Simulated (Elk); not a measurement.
## Double counting and the size of U in CmPd3

Aim: see how the moments of CmPd3 follow the form and size of the Hubbard term.

Calculated with Elk 11.2.3 (patched build); LDA (von Barth-Hedin); all-electron APW+lo, Dirac cores, scalar-relativistic bands with second-variational spin-orbit coupling.

## (1) The structure

Symmetry: Pm-3m, No. 221, cubic system. Conventional cell: a = 4.147 Å, b = 4.147 Å, c = 4.147 Å, α = 90.00°, β = 90.00°, γ = 90.00°. Nearest to Cm lie 12 Pd at 2.93 Å. Pd has 4 Cm at 2.93 Å and 8 Pd at 2.93 Å nearest. Farther neighbours are not listed.

The settings of this session are not all sound (see the inputs), so it shows what such settings give, not the properties of the crystal.

## (2) No U

The run without a Hubbard term is the reference.

The last three numbers of an atom's line are a seed field in its sphere. It points against the wanted moment and shrinks by the factor reducebf each loop.

File elk.in:

```
tasks
  0
  15

xctype
  5

rgkmax
  7.0

nempty
  10

swidth
  0.001

reducebf
  0.7

epsengy
  1e-05

maxscl
  150

lmaxi
  3

spincore
  .true.

spinorb
  .true.

cmagz
  .true.

spinpol
  .true.

sppath
  './'

avec
  7.83669423882 0.00000000000 0.00000000000
  0.00000000000 7.83669423882 0.00000000000
  0.00000000000 0.00000000000 7.83669423882

atoms
  2
  'Cm.in'
  1
  0.0000000000 0.0000000000 0.0000000000   0.000000 0.000000 -0.750000
  'Pd.in'
  3
  0.0000000000 0.5000000000 0.5000000000   0.000000 0.000000 0.000000
  0.5000000000 0.0000000000 0.5000000000   0.000000 0.000000 0.000000
  0.5000000000 0.5000000000 0.0000000000   0.000000 0.000000 0.000000

ngridk
  6 6 6
```

Command:

```
OMP_NUM_THREADS=4 elk
```

Numbers of over 12 decimals in the logs are rounded to 6 here.

The log of the run:

```text
Warning(chksvso): spin-orbit splittings by the second variation are low [figures from our tests cut]: local-orbitals by j (lorbdm 7 and 8, zora) mend levels alone
Warning(init1): few empty states an atom for a second variation :    10.00000000
 they are its basis, with spin, DFT+U, afieldc (12 by default), in Hartree-Fock and RDMFT; 30 and more for pressures

--- INFO.OUT ---
┌─────────────────────────┐
│ Elk code version 11.2.3 │
└─────────────────────────┘

All units are atomic (Hartree, Bohr, etc.)

┌─────────────────────────────────────────────────┐
│ Ground-state run starting from atomic densities │
└─────────────────────────────────────────────────┘

Lattice vectors :
   7.836694239       0.000000000       0.000000000
   0.000000000       7.836694239       0.000000000
   0.000000000       0.000000000       7.836694239

Species : 1 (Cm)
 parameters loaded from : Cm.in
 name : curium
 nuclear charge    :   -96.00000000
 electronic charge :    96.00000000
 atomic mass :    450253.4561
 muffin-tin radius :    2.941810521
 number of radial points in muffin-tin :    797
 inner part over the whole radius :   0.9873679376E-02
 number on inner part of muffin-tin    :    574
 approximate nuclear radius :   0.1109296213E-03
 number of mesh points to nuclear radius :    305
 atomic positions (lattice), magnetic fields (Cartesian) :
  1 :   0.00000000  0.00000000  0.00000000    0.00000000  0.00000000 -0.75000000

Species : 2 (Pd)
 parameters loaded from : Pd.in
 name : palladium
 nuclear charge    :   -46.00000000
 electronic charge :    46.00000000
 atomic mass :    193991.7927
 muffin-tin radius :    2.549569118
 number of radial points in muffin-tin :    497
 inner part over the whole radius :   0.9684691678E-02
 number on inner part of muffin-tin    :    353
 approximate nuclear radius :   0.8586907259E-04
 number of mesh points to nuclear radius :    177
 atomic positions (lattice), magnetic fields (Cartesian) :
  1 :   0.00000000  0.50000000  0.50000000    0.00000000  0.00000000  0.00000000
  2 :   0.50000000  0.00000000  0.50000000    0.00000000  0.00000000  0.00000000
  3 :   0.50000000  0.50000000  0.00000000    0.00000000  0.00000000  0.00000000

Total number of atoms per unit cell :    4
Total muffin-tin volume :    314.9051805
 ratio of muffin-tin to unit cell volume :   0.6543062942

Spin treatment :
 spin-polarised
 spin-orbit coupling
 spin-polarised core states
 global magnetic field (Cartesian) :    0.000000000       0.000000000       0.000000000
 collinear magnetisation in z-direction

Number of Bravais lattice symmetries :   48
Number of crystal symmetries         :    8
Crystal has inversion symmetry
Real symmetric eigensolver will be used

k-point grid :      6     6     6
k-point offset :    0.000000000       0.000000000       0.000000000
k-point set is reduced with full crystal symmetry group
Total number of k-points :       44

Muffin-tin radius times maximum |G+k| :    7.000000000
 using average radius
Maximum |G+k| for APW functions       :    2.643874486
Maximum (1/2)|G+k|²                   :    3.495036149
Maximum |G| for potential and density :    12.00000000
Constant for pseudocharge density :    9
 order of it for each species :   16  16
 order of it for pair densities of each species (exact exchange by exxq0 0: 16) :   12   9
Radial integration step length :    1

G-vector grid sizes :     30    30    30
Number of G-vectors :    13997

Maximum angular momentum used for
 APW functions            :    8
 outer part of muffin-tin :    6
 inner part of muffin-tin :    3

Number of empty states         :     40
Total number of valence states :    154
Total number of core states    :    162

Third-order local-orbitals added for an l without core states : T
Total number of local-orbitals :     81

Exchange-correlation functional :      5     0     0
 von Barth-Hedin, J. Phys. C 5, 1629 (1972)
 gradient requirement :    0
 local density approximation (LDA)

Smearing type :    3
 Fermi-Dirac
Smearing width :   0.1000000000E-02
Effective electronic temperature (K) :    315.7750248

Mixing type :    3
 Broyden mixing, J. Phys. A: Math. Gen. 17, L317 (1984)

Kohn-Sham potential initialised from atomic data

┌──────────────────────────────┐
│ Self-consistent loop started │
└──────────────────────────────┘

┌─────────────────┐
│ Loop number : 1 │
└─────────────────┘

Energies :
 Fermi                       :     0.152469
 sum of occupied eigenvalues :     -28919.984583325
 electron kinetic            :      55246.629725047
 core electron kinetic       :      54530.613495215
 Coulomb                     :     -100798.34082685
 Coulomb potential           :     -82813.809788106
 nuclear-nuclear             :     -4274.1160864826
 electron-nuclear            :     -110349.35833786
 Hartree                     :      13825.133597490
 Madelung                    :     -59391.435932795
 xc potential                :     -1352.6013454007
 xc effective B-field        :    -0.72801128070322E-01
 external B-field            :      0.000000
 exchange                    :     -897.16107058054
 correlation                 :     -27.113938258215
 electron entropic           :    -0.10197698122670E-02
 total energy                :     -46475.987130410
 (external B-field energy excluded from total)

Density of states at Fermi energy :    313.2005191
 (states/Hartree/unit cell)

Estimated indirect band gap :   0.9908500434E-04
 from k-point 24 to k-point 12
Estimated direct band gap   :   0.1280481659E-02
 at k-point 10

Charges :
 core                        :    162.0000000
 valence                     :    72.00000000
 interstitial                :    5.658415917
 muffin-tins (core leakage)
  species : 1 (Cm)
   atom 1                    :    99.46816876     (  0.4891576880E-04)
  species : 2 (Pd)
   atom 1                    :    42.95167898     ( -0.1103777053E-04)
   atom 2                    :    42.95167898     ( -0.1103777053E-04)
   atom 3                    :    42.97005735     ( -0.1103777053E-04)
 total in muffin-tins        :    228.3415841
 total calculated charge     :    233.9975218
 total charge                :    234.0000000
 error                       :   0.2478150844E-02

Moments :
 interstitial                :   0.6734670279E-01
 muffin-tins
  species : 1 (Cm)
   atom 1                    :    2.950241931
  species : 2 (Pd)
   atom 1                    :   0.1667247842
   atom 2                    :   0.1667247842
   atom 3                    :   0.1471036839
 total in muffin-tins        :    3.430795183
 total moment                :    3.498141886

[... earlier loops left out ...]

┌──────────────────┐
│ Loop number : 26 │
└──────────────────┘

Energies :
 Fermi                       :     0.262954
 sum of occupied eigenvalues :     -28900.968342030
 electron kinetic            :      55254.568831808
 core electron kinetic       :      54536.808177880
 Coulomb                     :     -100811.08907659
 Coulomb potential           :     -82928.753376692
 nuclear-nuclear             :     -4274.1160864826
 electron-nuclear            :     -110262.40390138
 Hartree                     :      13725.430911278
 Madelung                    :     -59346.712388241
 xc potential                :     -1226.4058262913
 xc effective B-field        :    -0.377968
 external B-field            :      0.000000
 exchange                    :     -898.29934815381
 correlation                 :     -27.126537055483
 electron entropic           :    -0.33445469902652E-03
 total energy                :     -46481.946464443
 (external B-field energy excluded from total)

Density of states at Fermi energy :    104.6040819
 (states/Hartree/unit cell)

Estimated indirect band gap :   0.1161739879E-02
 from k-point 30 to k-point 17
Estimated direct band gap   :   0.5066684143E-02
 at k-point 24

Charges :
 core                        :    162.0000000
 valence                     :    72.00000000
 interstitial                :    4.570734000
 muffin-tins (core leakage)
  species : 1 (Cm)
   atom 1                    :    94.45722486     (  0.4700440275E-04)
  species : 2 (Pd)
   atom 1                    :    44.99097687     ( -0.1103829335E-04)
   atom 2                    :    44.99097687     ( -0.1103829335E-04)
   atom 3                    :    44.99008741     ( -0.1103829358E-04)
 total in muffin-tins        :    229.4292660
 total calculated charge     :    233.9974711
 total charge                :    234.0000000
 error                       :   0.2528923194E-02

Moments :
 interstitial                :   0.6419668544E-01
 muffin-tins
  species : 1 (Cm)
   atom 1                    :    6.292258921
  species : 2 (Pd)
   atom 1                    :   0.3495813053E-01
   atom 2                    :   0.3495813053E-01
   atom 3                    :   0.3569485312E-01
 total in muffin-tins        :    6.397870035
 total moment                :    6.462066721

┌──────────────────────────────┐
│ Self-consistent loop stopped │
└──────────────────────────────┘

Wrote STATE.OUT
```

Wall time 3.8 min (4 threads of Arm Neoverse V1, shared host); peak memory 0.44 GiB.

Spin moment in the muffin-tin sphere by atom:

```tsv
atom	spin moment in the muffin-tin sphere (μB)
Cm1	6.29
Pd2	0.03
Pd3	0.03
Pd4	0.04
```

Numbers from this step:

```yaml
density_of_states_at_the_fermi_level: 3.844 states/eV/cell
moment_between_the_spheres: 0.06420 μB
magnetization: 6.462 μB
final_state: ferromagnetic
```

After 26 cycles the largest moment stands at 6.29 μB.

Orbital moment <L> in the sphere by atom:

```tsv
atom	x (μB)	y (μB)	z (μB)	size
Cm1	0.000	0.000	0.218	0.218
Pd2	0.000	0.000	0.007	0.007
Pd3	0.000	0.000	0.007	0.007
Pd4	0.000	0.000	0.011	0.011
```

## (3) U = 4.00 eV, J = 0.50 eV on Cm f (fully localised)

Fully localised double counting pushes orbitals towards full or empty, which suits localised shells.

elk.in, as its differences from that of step 2:

```diff
@@ -3,2 +3,4 @@
   15
+  33
+  73
 
@@ -40,2 +42,5 @@
 
+tmwrite
+  .true.
+
 sppath
@@ -61 +66,12 @@
   6 6 6
+
+dft+u
+  1 1
+  1 3 0.146997 0.018375
+
+plot3d
+  0 0 0
+  1 0 0
+  0 1 0
+  0 0 1
+  21 21 21
```

Command:

```
OMP_NUM_THREADS=4 elk
```

The log of the run:

```text
Warning(gndstate): forces or DFT+U at lmaxo under 8 : 6
  [figures from our tests cut]: type lmaxo 8 and lmaxapw 10
Warning(init1): few empty states an atom for a second variation :    10.00000000
 they are its basis, with spin, DFT+U, afieldc (12 by default), in Hartree-Fock and RDMFT; 30 and more for pressures
Warning(chksvso): spin-orbit splittings by the second variation are low [figures from our tests cut]: local-orbitals by j (lorbdm 7 and 8, zora) mend levels alone

--- INFO.OUT ---
┌─────────────────────────┐
│ Elk code version 11.2.3 │
└─────────────────────────┘

All units are atomic (Hartree, Bohr, etc.)

┌─────────────────────────────────────────────────┐
│ Ground-state run starting from atomic densities │
└─────────────────────────────────────────────────┘

Lattice vectors :
   7.836694239       0.000000000       0.000000000
   0.000000000       7.836694239       0.000000000
   0.000000000       0.000000000       7.836694239

Species : 1 (Cm)
 muffin-tin radius :    2.941810521
 atomic positions (lattice), magnetic fields (Cartesian) :
  1 :   0.00000000  0.00000000  0.00000000    0.00000000  0.00000000 -0.75000000

Species : 2 (Pd)
 muffin-tin radius :    2.549569118
 atomic positions (lattice), magnetic fields (Cartesian) :
  1 :   0.00000000  0.50000000  0.50000000    0.00000000  0.00000000  0.00000000
  2 :   0.50000000  0.00000000  0.50000000    0.00000000  0.00000000  0.00000000
  3 :   0.50000000  0.50000000  0.00000000    0.00000000  0.00000000  0.00000000

Total number of atoms per unit cell :    4
Total muffin-tin volume :    314.9051805
 ratio of muffin-tin to unit cell volume :   0.6543062942

Spin treatment :
 spin-polarised
 spin-orbit coupling
 spin-polarised core states
 global magnetic field (Cartesian) :    0.000000000       0.000000000       0.000000000
 collinear magnetisation in z-direction

Number of Bravais lattice symmetries :   48
Number of crystal symmetries         :    8
Crystal has inversion symmetry
Real symmetric eigensolver will be used

k-point grid :      6     6     6
k-point offset :    0.000000000       0.000000000       0.000000000
k-point set is reduced with full crystal symmetry group
Total number of k-points :       44

Muffin-tin radius times maximum |G+k| :    7.000000000
 using average radius
Maximum |G+k| for APW functions       :    2.643874486
Maximum (1/2)|G+k|²                   :    3.495036149
Maximum |G| for potential and density :    12.00000000
Constant for pseudocharge density :    9
 order of it for each species :   16  16
 order of it for pair densities of each species (exact exchange by exxq0 0: 16) :   12   9
Radial integration step length :    1

G-vector grid sizes :     30    30    30
Number of G-vectors :    13997

Maximum angular momentum used for
 APW functions            :    8
 outer part of muffin-tin :    6

Number of empty states         :     40
Total number of valence states :    154
Total number of core states    :    162

Third-order local-orbitals added for an l without core states : T
Total number of local-orbitals :     81

Exchange-correlation functional :      5     0     0
 von Barth-Hedin, J. Phys. C 5, 1629 (1972)
 gradient requirement :    0
 local density approximation (LDA)

DFT+U calculation
 fully localised limit (FLL)
 see Phys. Rev. B 52, R5467 (1995)
 species : 1 (Cm), l = 3, U =   0.14699700, J =   0.01837500

Smearing type :    3
 Fermi-Dirac
Smearing width :   0.1000000000E-02
Effective electronic temperature (K) :    315.7750248

Mixing type :    3
 Broyden mixing, J. Phys. A: Math. Gen. 17, L317 (1984)

Kohn-Sham potential initialised from atomic data

┌──────────────────────────────┐
│ Self-consistent loop started │
└──────────────────────────────┘

[... earlier loops left out ...]

┌──────────────────┐
│ Loop number : 79 │
└──────────────────┘

Energies :
 Fermi                       :     0.263982
 sum of occupied eigenvalues :     -28901.467545054
 electron kinetic            :      55254.185740450
 core electron kinetic       :      54536.692322038
 Coulomb                     :     -100811.17208527
 Coulomb potential           :     -82928.890006032
 nuclear-nuclear             :     -4274.1160864826
 electron-nuclear            :     -110262.38024998
 Hartree                     :      13725.324251201
 Madelung                    :     -59346.727082249
 xc potential                :     -1226.4245564704
 xc effective B-field        :    -0.338718
 external B-field            :      0.000000
 exchange                    :     -898.28080300581
 correlation                 :     -27.130339900139
 DFT+U                       :     0.458990
 electron entropic           :    -0.37373028193643E-03
 total energy                :     -46481.938871583
 (external B-field energy excluded from total)

Density of states at Fermi energy :    122.2961429
 (states/Hartree/unit cell)

Estimated indirect band gap :   0.2555647220E-03
 from k-point 23 to k-point 19
Estimated direct band gap   :   0.1117454239E-02
 at k-point 3

Charges :
 core                        :    162.0000000
 valence                     :    72.00000000
 interstitial                :    4.573957008
 muffin-tins (core leakage)
  species : 1 (Cm)
   atom 1                    :    94.42919398     (  0.4683145227E-04)
  species : 2 (Pd)
   atom 1                    :    44.99931933     ( -0.1103828788E-04)
   atom 2                    :    44.99931933     ( -0.1103828788E-04)
   atom 3                    :    44.99821035     ( -0.1103828807E-04)
 total in muffin-tins        :    229.4260430
 total calculated charge     :    233.9974605
 total charge                :    234.0000000
 error                       :   0.2539541727E-02

Moments :
 interstitial                :  -0.1551244521
 muffin-tins
  species : 1 (Cm)
   atom 1                    :   -5.984483608
  species : 2 (Pd)
   atom 1                    :  -0.3920678000E-01
   atom 2                    :  -0.3920678000E-01
   atom 3                    :  -0.4103850135E-01
 total in muffin-tins        :   -6.103935669
 total moment                :   -6.259060121

┌──────────────────────────────┐
│ Self-consistent loop stopped │
└──────────────────────────────┘

Warning : forces or DFT+U at lmaxo under 8 : 6

Wrote STATE.OUT
```

It took 16 min on 4 threads; peak memory 0.45 GiB.

Spin moment in the muffin-tin sphere by atom:

```tsv
atom	spin moment in the muffin-tin sphere (μB)
Cm1	-5.98
Pd2	-0.04
Pd3	-0.04
Pd4	-0.04
```

Read from the output:

```yaml
density_of_states_at_the_fermi_level: 4.494 states/eV/cell
moment_between_the_spheres: -0.1551 μB
magnetization: -6.259 μB
final_state: ferromagnetic
```

The seeded moments ended reversed as a whole, which leaves the pattern as it was.

The largest spin moment is -0.31 μB from that of the first run.

Orbital moment <L> in the sphere by atom:

```tsv
atom	x (μB)	y (μB)	z (μB)	size
Cm1	0.000	0.000	-0.466	0.466
Pd2	0.000	0.000	-0.002	0.002
Pd3	0.000	0.000	-0.002	0.002
Pd4	0.000	0.000	0.001	0.001
```

FDU.OUT:

```text

   1   3 : species, l
  0.1469970000     : F^(0)
  0.2190218280     : F^(2)
  0.1463390288     : F^(4)
  0.1082670863     : F^(6)
  0.1469970000     : U
  0.1837500000E-01 : J
```

In eV, for the first corrected species: U = 4.00, J = 0.50.

Tensor moments of the density matrix of the first corrected atom (TENSMOM.OUT, the program's normalisation), largest first:

```tsv
k	p	r	magnitude	energy (Ha)
0	0	0	7.073	-0.00237
0	1	1	5.799	-0.154
1	1	0	2.912	-0.0534
1	1	2	1.694	-0.0181
2	1	3	0.6278	-0.00229
1	0	1	0.2372	-3.5e-4
2	1	1	0.2361	-3.2e-4
3	1	4	0.1961	-1.8e-4
2	0	2	0.1463	6.4e-7
4	1	5	0.08122	-3.1e-5
```

Here k is the rank of the orbital part, p = 1 marks spin, 000 is the shell's charge, 011 its spin, 101 its orbital moment and 110 the spin–orbit term.

(Continued in part 2 of 2.)

[Logs and program files are shortened in this print: banners, set-up blocks, solver, clock and traceback lines can be left out without a mark of their own.]

[Logs are printed without paths, hosts, clocks, repeated set-up lines and the standing remarks that a program may print on its own settings, such as how far it seeks lower states.]

[Hosts, paths, dates, database ids (printed as entryN), source tags and the programs' standing remarks are cut or masked in the printed files.]

[Where a cell is said to come from a database of computed structures, the database is the Materials Project.]
